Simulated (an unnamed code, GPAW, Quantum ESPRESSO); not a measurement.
# CaPb3S4 (Ca on 25 % of the Pb sites, one arrangement): spectral function in the small cell's zone, part 8 of 8

Wanted: the spectral function A(k,E) of CaPb3S4 (Ca on 25 % of the Pb sites, one arrangement) along the parent's path. Spin–orbit coupling is left out of the bands unless a step names it.

unnamed code, Quantum ESPRESSO 7.5 and GPAW 26.7.0; DFT, PBEsol, plane-wave PAW, default files, scalar-relativistic (the session's first sound run).

So far, gap on the k-mesh (eV): step 3 (unfolding onto the small cell, PBEsol) 0.516; step 4 (the same cell in Quantum ESPRESSO) 0.527; step 7 (the same cell in GPAW, PBEsol, GPAW) 0.466; step 8 (GPAW with atomic orbitals, PBEsol, GPAW) 0.553.

The structure was built from a prototype and need not be the compound's stable phase.

## Step 9: Other settings: basis.ecutrho_ratio = 4

This step: DFT, PBEsol, plane-wave PAW, default files, scalar-relativistic; changed: basis.ecutrho_ratio = 4 (unnamed code).

Some settings are changed to see whether the read-outs move.

File input.yaml:

```yaml
crystal:
  lattice:
    - [0.0, -5.870125, -5.870125]
    - [5.870125, 5.870125, 0.0]
    - [5.870125, 0.0, 5.870125]
  atoms:
    - { symbol: Pb, position: [0.5, 0.0, 0.0] }
    - { symbol: Pb, position: [0.5, 0.5, 0.0] }
    - { symbol: Pb, position: [0.5, 0.0, 0.5] }
    - { symbol: Pb, position: [0.5, 0.5, 0.5] }
    - { symbol: Pb, position: [0.0, 0.0, 0.0] }
    - { symbol: Ca, position: [0.0, 0.5, 0.0] }
    - { symbol: Ca, position: [0.0, 0.0, 0.5] }
    - { symbol: Pb, position: [0.0, 0.5, 0.5] }
    - { symbol: S, position: [0.2389668546, 0.25, 0.25] }
    - { symbol: S, position: [0.2440708015, 0.7440708015, 0.2440708015] }
    - { symbol: S, position: [0.2440708015, 0.2440708015, 0.7440708015] }
    - { symbol: S, position: [0.2389668546, 0.75, 0.75] }
    - { symbol: S, position: [0.7610331454, 0.25, 0.25] }
    - { symbol: S, position: [0.7559291985, 0.7559291985, 0.2559291985] }
    - { symbol: S, position: [0.7559291985, 0.2559291985, 0.7559291985] }
    - { symbol: S, position: [0.7610331454, 0.75, 0.75] }
kpoints:
  mp_grid: { grid: [4, 4, 4] }
scf:
  occupations: { method: fermi_dirac, width: 0.02 }
  n_extra_bands: 21
hamiltonian:
  xc: pbesol
  pseudopotentials: { kind: paw }
output:
  forces: true
  stress: true
  eigenstates:
    kpoints:
      - [0.0, 0.0, 0.0]
      - [-0.25, 0.25, 0.0]
      - [-0.5, 0.5, 0.0]
      - [0.25, -0.25, 0.0]
      - [-0.125, 0.125, 0.25]
      - [-0.25, 0.25, 0.5]
      # [... 9 more points ...]
      - [0.0, -0.5, 0.5]
      - [0.0, 0.25, 0.25]
    e_range: [-12.0, 8.0]
    unfold: { supercell_matrix: [[-2, 0, 0], [0, 0, 2], [0, 2, 0]] }
basis:
  ecutrho_ratio: 4
```

Run with:

```bash
dft run input.yaml --threads 4 --pin off --max-ram 14336MiB --backend cpu --events-out ev --progress --plain --runs-dir out
```

Numbers of over 12 decimals in the logs are rounded to 6 here.

What it wrote:

```text
[...]
Crystal: 16 atoms, lattice volume = 404.550 Å³
Basis set: ecut = 420 eV, 7823 PW (Γ), exchange–correlation on 120×120×120 points (8 copies of the dense FFT grid, shifted against one another)
Bands: 97, of which v1, the nominal top of the filled ones, is band 76 counted from 1 (75 counted from 0)
Symmetry: 16 space group operations
[...]
k-points: 18 of 64
[...]
SCF iter   1: F=—  HF=-81211.457059 eV  |F-HF|=—  |Δ(HF+E_count)|=         —  Δρ=4.55e-3  dr2=1.70e-1  ethr=1.77e-3  ⟨swp⟩=8.5  Hψ=8505  notcnv=0  defer=70
[...]
SCF iter   7: F=-81211.414471 eV  HF=-81211.414471 eV  |F-HF|=0.00e0  |Δ(HF+E_count)|=   3.11e-7  Δρ=1.90e-6  dr2=1.88e-8  ethr=6.58e-11  ⟨swp⟩=12.6  Hψ=9615  notcnv=0
SCF 1 converged in 7 iterations: F = -81211.414471 eV  dr2 = 1.88e-8
[...]
SCF converged after 7 iterations
Free energy (F): -81211.414471 eV
[...]
Internal energy: -81211.414471 eV  (E = F + TS)
E sigma→0 (E₀):  -81211.414471 eV
Entropy (-TS):   -0.000000 eV (-0.000 meV/atom)
Fermi energy:    8.391413 eV
[...]
--- Forces (eV/Å), atoms counted from 1 ---
  atom   1  Pb     0.00000000     0.00000000     0.00000000
  atom   2  Pb     0.00000000     0.00000000     0.00000000
  atom   3  Pb     0.00000000     0.00000000    -0.00000000
  atom   4  Pb     0.00000000    -0.00000000    -0.00000000
  atom   5  Pb     0.00000000     0.00000000    -0.00000000
  atom   6  Ca     0.00000000    -0.00000000    -0.00000000
  atom   7  Ca     0.00000000     0.00000000     0.00000000
  atom   8  Pb     0.00000000     0.00000000     0.00000000
  atom   9  S      0.00000000    -0.01229016    -0.01229016
  atom  10  S      0.01160806    -0.00000000     0.00000000
  atom  11  S      0.01160806    -0.00000000     0.00000000
  atom  12  S      0.00000000    -0.01229016    -0.01229016
  atom  13  S      0.00000000     0.01229016     0.01229016
  atom  14  S     -0.01160806     0.00000000    -0.00000000
  atom  15  S     -0.01160806     0.00000000    -0.00000000
  atom  16  S      0.00000000     0.01229016     0.01229016
  max |Σ_I F_I| component: 6.94e-18 eV/Å
--- Stress (GPa, compression-positive) ---
       -0.682651      -0.000000      -0.000000
       -0.000000      -0.658556       0.092661
       -0.000000       0.092661      -0.658556
  P = ⅓ Tr σ = -0.6666 GPa (-6.666 kbar)
--- Band table (eV; the first three rows and the last of 18) ---
  k-point 0: bands = [... 72 lower, 6.3613, 6.3659, 8.0806, 8.1396, 8.6559, 8.6563, 8.9474, 8.9958, ... 17 higher]
  k-point 1: bands = [... 72 lower, 6.2902, 6.7870, 7.1190, 7.3895, 9.3839, 9.5022, 9.5519, 9.6807, ... 17 higher]
  k-point 2: bands = [... 72 lower, 6.3623, 6.3623, 7.0431, 7.0431, 9.7930, 9.7930, 10.4996, 10.4996, ... 17 higher]
  k-point 17: bands = [... 72 lower, 7.0015, 7.0015, 7.0087, 7.0087, 9.9673, 9.9673, 10.1715, 10.1715, ... 17 higher]
```

The job ended after 21 s (4 threads of Arm Neoverse V2, shared host; peak memory 1.4 GiB; 84 s of CPU time).

Numbers from this step:

```
free energy       : -81211.4145 eV
Fermi energy      : 8.391 eV
pressure          : -0.6666 GPa
gap on the k-mesh : 0.5162 eV
```

A(k,E), total over k along the path and E. Zero: valence-band maximum.

Ten even steps from '_' (0.00 eV⁻¹) to '@' (3.20 eV⁻¹), each cell a mean:
```
..--::______----::::......--__....--::--..__
....----::::....::--....::------==......::::
__....__........::::..____..--::..::::::__..
________________..::______..::..::..________
____________________________..--..__________
______________________________::____________
__________________::______..::__........____
..::..__________....--..--::............____
@@**::____......----++@@++++****==..____..__
..::**++--::----..--::..::......--::..__..--
__....--====::::::....____________==..::====
______::____....::________________..==--____
________::--::::____________________..----::
________..________________________________..
..____________________..____________________
__..____..__________..__..________________..
____::..__......__::______::__________....__
____________....::__________......::::..____
______________________________....__________
____________________________________________
____________________________________________
____________________________________________
```
Columns: k along the path (Å⁻¹) from 0 to 4.80 (not evenly spaced); rows upwards: E (eV) from -11.4 to 3.86.

Peaks of A(k,E) at the labelled points: for each region the eleven nearest the zero at most, each over 6 % of that point's highest, and the highest may be left out; weight and spread sum the levels within three half widths or 0.3 eV, so near peaks share levels. Peaks of the spectral function, the first 40 of 49 rows:

```tsv
point	weight on	E (eV)	A (1/eV)	weight near the peak	rms spread of levels (eV)
Γ	total	-6.47	1.179	0.551	0
Γ	total	-2.01	5.755	3.136	0.098
Γ	total	2.87	0.506	0.382	0.189
Γ	total	3.07	0.507	0.286	0.115
X	total	-8.33	0.405	0.178	-
X	total	-7.19	1.079	0.498	0
X	total	-5.07	2.116	0.982	0.006
X	total	-3.51	1.47	1.455	0.17
X	total	-3.17	2.534	1.929	0.206
X	total	-2.47	0.572	0.244	0.146
X	total	2.55	1.402	0.959	0.129
X	total	3.25	0.443	0.247	0.176
U	total	-3.39	0.997	0.502	0.1
U	total	-2.79	1.844	0.988	0.136
U	total	-2.49	0.958	1.31	0.284
U	total	-2.07	0.674	0.531	0.187
U	total	-1.47	0.548	0.218	-
U	total	2.01	0.452	0.17	0
U	total	2.49	0.596	0.406	0.173
U	total	2.83	0.671	0.559	0.254
U	total	3.15	0.674	0.567	0.237
U	total	3.81	1.44	1.391	0.292
K	total	-3.39	0.997	0.502	0.1
K	total	-2.79	1.844	0.988	0.136
K	total	-2.49	0.958	1.31	0.284
K	total	-2.07	0.674	0.531	0.187
K	total	-1.47	0.548	0.218	-
K	total	2.01	0.452	0.17	0
K	total	2.49	0.596	0.406	0.173
K	total	2.83	0.671	0.559	0.254
K	total	3.15	0.674	0.567	0.237
K	total	3.81	1.44	1.391	0.292
L	total	-2.21	2.678	2.278	0.216
L	total	-1.81	2.387	1.972	0.198
L	total	0.01	1.171	0.48	0
L	total	0.53	1.314	0.955	0.17
L	total	0.85	1.254	0.955	0.17
L	total	1.93	1.206	0.5	0
L	total	2.63	1.349	0.919	0.16
L	total	2.85	1.387	1.179	0.195
```

Edge weights, by row:

```tsv
state (among the solved points)	E (eV)	k1	k2	k3	weight
valence top	0	0.5	0	0	0.48
valence top	0	0.5	0.5	0.5	0.48
valence top	0	0	0	0	0.029
valence top	0	0	0.5	0.5	0.011
conduction bottom	0.516	0	0.5	0	0.489
conduction bottom	0.516	0	0	0.5	0.489
conduction bottom	0.516	0.5	0	0.5	0.011
conduction bottom	0.516	0.5	0.5	0	0.011
```

Levels are drawn here with a half width of 0.15 eV, so heights of A(k,E) don't compare between steps with other widths.

The gap on the k-mesh moves by 0.00 eV at most against the base run, and the converged energy is the same to the last digits.

## Step 10: One cell, several programs

Same cell, functional and SCF mesh; potentials, basis and cutoffs are each program's own. Levels count from each run's own zero. The LCAO run uses a double-zeta polarised basis, which isn't converged: its levels can miss those of plane waves by tenths of an eV or more, filled ones included.

```tsv
quantity	unnamed code	QE	GPAW	GPAW LCAO
level at Γ (eV)	-6.46	-6.47	-6.44	-6.46
level at Γ (eV)	-2.05	-2.04	-2.06	-2.05
level at Γ (eV)	-2.02	-2.01	-1.99	-2.02
level at Γ (eV)	-1.95	-1.94	-1.99	-1.95
level at X (eV)	-3.19	-3.18	-3.20	-3.21
level at X (eV)	-3.15	-3.14	-3.20	-3.17
level at X (eV)	-2.96	-2.95	-3.00	-2.97
level at X (eV)	2.52	2.54	2.50	2.62
level at U (eV)	-4.70	-4.69	-4.74	-4.74
level at U (eV)	-2.80	-2.79	-2.84	-2.82
level at U (eV)	3.84	3.85	-	3.89
```

## Step 11: What came out

| Quantity | Value |
| --- | --- |
| least gap of the main run, on its meshes and path | 0.52 eV |
| valence top among the solved points | 0.00 eV, weight 0.48 at (0.50, 0.00, 0.00) of the small cell's zone |
| conduction bottom among the solved points | 0.52 eV, weight 0.49 at (0.00, 0.50, 0.00) of the small cell's zone |
| weight of the stored levels near the edges (6 eV each way at most) held by levels of under half a state | 69 %, in 16.2 levels a point |
| strongest listed peak within 13 eV of the zero, at 1486.7 eV | 12.1 eV binding, mostly S 3s |
| strongest listed peak within 13 eV of the zero, at 21.2 eV | 2.3 eV binding, mostly S 3p |

What this shows: In CaPb3S4 (Ca on 25 % of the Pb sites, one arrangement), 13 % of the unfolded weight of the stored levels near the edges (6 eV each way at most) lies in levels of weight 0.8 or more, which follow one band of the small cell, and 69 % in levels under 0.5; close or degenerate levels can share a band's weight without a visible splitting, and the cell has a gap of 0.52 eV. At 21.2 eV the valence spectrum has its highest listed peaks within 10.6 eV at 1.1 eV (S 3p) and 2.3 eV (S 3p). At 1486.7 eV the valence spectrum has its highest listed peaks within 13 eV at 2.4 eV (S 3p), 8.1 eV (Pb 6s) and 12.1 eV (S 3s), and the deeper Pb 5d line at 16.8 eV is higher still (without the spin–orbit splitting that a measurement shows). The shell named is the one with most of the intensity, cross sections included, not always the one with most states there. Over the 11 levels in this table, those of QE differ from the unnamed code's by 0.010 eV on average and 0.013 eV at most, matching each to the nearest level within 0.3 eV. Over the 10 levels in this table, those of GPAW differ from the unnamed code's by 0.030 eV on average and 0.044 eV at most, matching each to the nearest level within 0.3 eV; 1 of 11 found no partner that near. Over the 11 levels in this table, those of GPAW LCAO differ from the unnamed code's by 0.024 eV on average and 0.097 eV at most, matching each to the nearest level within 0.3 eV. Semilocal functionals put filled localised shells such as Pb 5d too near the top of the filled states. The spectra rest on a 4×4×4 mesh, so closely spaced maxima can be ripples of the mesh. Spin–orbit coupling is left out, which matters for the heavy atoms here. Semilocal Kohn–Sham gaps are too small. Point labels of the unfolded spectra are those of the small cell's ideal zone; band tables of other cells use their own zones, and a strained cell shifts the points a little. One cell of 16 atoms and one direction of each star were sampled; over many such cells the split levels would merge into broadened bands.

[Logs are printed without paths, hosts, clocks, repeated set-up lines and the standing remarks that a program may print on its own settings, such as how far it seeks lower states.]

[Hosts, paths, dates, database ids (printed as entryN), source tags and the programs' standing remarks are cut or masked in the printed files.]

[Maps of the electrostatic potential energy from the unnamed code leave out the sawtooth potential of an applied field or a dipole correction, so their vacuum need not be flat; work functions include it.]
